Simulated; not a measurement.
# Random alloy of the polar orthorhombic (Pca2_1) HfO2 with Si on Hf sites line, x = 0.0938 (96 atoms): relaxation and levels of theory

Which bonds does the relaxation leave, and how do the Kohn-Sham gap, forces and pressure change with k-mesh and functional?

Calculated with an electronic-structure code: Kohn-Sham DFT, PBE, PAW (set soft_2), plane waves; cutoff 420 eV, k-mesh 2×2×2, fermi-dirac smearing of 0.025 eV.

**The cell**

The cell holds 96 atoms: 29 Hf, 64 O and 3 Si. Cell: a = 10.471 Å, b = 10.034 Å, c = 10.093 Å, α = 90.0°, β = 90.0°, γ = 90.0°. It derives from HfO2 (polar orthorhombic (Pca2_1) HfO2 with Si on Hf sites) and SiO2, repeated 2×2×2. Polar orthorhombic (Pca2_1) HfO2 with Si on Hf sites: 96 atoms, 3 of 32 Hf sites given to Si at random, cell and internal coordinates interpolated linearly between the end members (Vegard's rule); not relaxed, displaced by a Gaussian of 0.02 Å. Lattice constants are starting values near those of PBE.

Cell and atoms were relaxed with PBE. The walk converged after 20 steps by the program's count, with a largest force component of 0.00416 eV/Å; it began at an r.m.s. force component of 0.76 eV/Å. The edges went from 10.471, 10.034, 10.093 to 10.633, 10.228, 10.236 Å, and the volume from 11.045 to 11.523 Å³ an atom (+4.3 %).

The input of the reference single point:

```yaml
crystal:
  lattice:
    - [10.61622, 0.02267, 0.59642]
    - [0.02172, 10.22792, -0.02281]
    - [0.57491, -0.02294, 10.22]
  atoms:
    - { symbol: Hf, position: [0.01655, 0.10664, 0.15608] }
    - { symbol: Hf, position: [0.49977, 0.38275, 0.40218] }
    - { symbol: Hf, position: [0.26552, 0.39109, 0.16417] }
    - { symbol: Hf, position: [0.24267, 0.14009, 0.39436] }
    [... 90 atom lines left out ...]
    - { symbol: O, position: [0.56333, 0.7119, 0.52159] }
    - { symbol: O, position: [0.8945, 0.74539, 0.74873] }
kpoints:
  mp_grid: { grid: [2, 2, 2] }
hamiltonian:
  xc: pbe
scf:
  occupations: { method: fermi_dirac, width: 0.025 }
output:
  forces: true
  stress: true
  populations: true
  dos:
    method: { smearing: { sigma: 0.08 } }
    de: 0.05
    projected: { site_lists: { Hf: [Hf], O: [O], Si: [Si] } }
  eigenvalues: true
  write_density: true
  write_potential: true
  volumetric_format: npy
```

**Bonds after relaxation**

Bonds by pair of elements; cutoffs follow the first minimum of g(r), held within bounds set by covalent radii, and pairs that aren't listed don't count as bonded:

```csv
pair A-B,cutoff (Å),bonds,mean length (Å),spread (Å),shortest (Å),B about A,A about B
O-Hf,2.82,205,2.18,0.138,1.99,3.20,7.07
O-Si,2.08,12,1.68,0.01,1.66,0.188,4
```

How many atoms have how many bonded neighbours:

```csv
element,mean,3,4,6,7,8
Hf,7.07,0,0,1,25,3
O,3.39,39,25,0,0,0
Si,4,0,3,0,0,0
```

**Levels of theory**

Single points at the relaxed geometry:

| functional | k-mesh | Kohn-Sham gap (eV) | pressure (GPa) | r.m.s. force component (eV/Å) | SCF cycles | time |
| --- | --- | --- | --- | --- | --- | --- |
| PBE | 2×2×2 | 4.354 | 0.00 | 0.001 | 9 | 21 s |
| PBE | 2×3×3 | 4.361 | 0.00 | 0.001 | 9 | 18 s |
| PBE | 1×1×1 | 4.357 | 0.02 | 0.012 | 9 | 6.5 s |
| HSE06 | 1×1×1 | 6.034 | -5.75 | 0.096 | 20 | 75 s |
| r2SCAN | 2×2×2 | 4.846 | -5.73 | 0.067 | 10 | 12 s |
| PBEsol | 2×2×2 | 4.260 | -7.03 | 0.047 | 10 | 7.7 s |

The gap is that between the highest filled and lowest empty Kohn-Sham level on the run's k-points. Cutoffs: 420 eV for PBE, HSE06 and PBEsol; 500 eV for r2SCAN.

**Findings**

The relaxation changed a cell angle by 6.4°, the edge ratios by 0.5 % and moved atoms by 0.44 Å r.m.s., so the cell may have left the structure that it is named for. The Kohn-Sham gap is 4.35 eV with PBE on the 2×2×2 mesh and 4.36 eV on 2×3×3. On the 1×1×1 mesh HSE06 changes the gap by +1.68 eV against PBE. Carrying that shift over to the 2×3×3 mesh gives 4.36 + 1.68 = 6.04 eV, an estimate that takes the shift to be alike at all k-points. On the reference's mesh the gap changes with r2SCAN by +0.49 eV and PBEsol by -0.09 eV. Against the reference the pressure changes with r2SCAN by -5.7 GPa and PBEsol by -7.0 GPa; a negative change means a smaller volume than PBE would take. The denser mesh moves the energy by -0.0 meV/atom and the pressure by +0.00 GPa.

Limits: All single points share the geometry relaxed with PBE. One random arrangement of the atoms on their sites. Spin–orbit coupling is left out, which matters for the levels of the heavy elements. In some runs the program notes that the exchange threshold is loose for the stress and the SCF threshold is loose for the stress.

Wall times in the study that this comes from, which may hold more runs than are used here (Hf29Si3O64, 96 atoms), all on 1 × NVIDIA H100 80GB HBM3 with 6 threads of AMD EPYC 7R13 (Zen 3), shared host:

| run | level | k-mesh | cutoff | wall time |
| --- | --- | --- | --- | --- |
| SCF | PBE | 2×2×2 | 420 eV | 4.5 s |
| cell relaxation | PBE | 2×2×2 | 420 eV | 2.1 min |
| SCF and DOS | PBE | 2×2×2 | 420 eV | 21 s |
| SCF and DOS | PBE | 2×3×3 | 420 eV | 18 s |
| SCF and DOS | PBE | 1×1×1 | 420 eV | 6.5 s |
| SCF and DOS | HSE06 | 1×1×1 | 420 eV | 75 s |
| SCF and DOS | r2SCAN | 2×2×2 | 500 eV | 12 s |
| SCF and DOS | PBEsol | 2×2×2 | 420 eV | 7.7 s |

[Logs are printed without paths, hosts, clocks, repeated set-up lines and the standing remarks that a program may print on its own settings, such as how far it seeks lower states.]

[Hosts, paths, dates, database ids (printed as entryN), source tags and the programs' standing remarks are cut or masked in the printed files.]
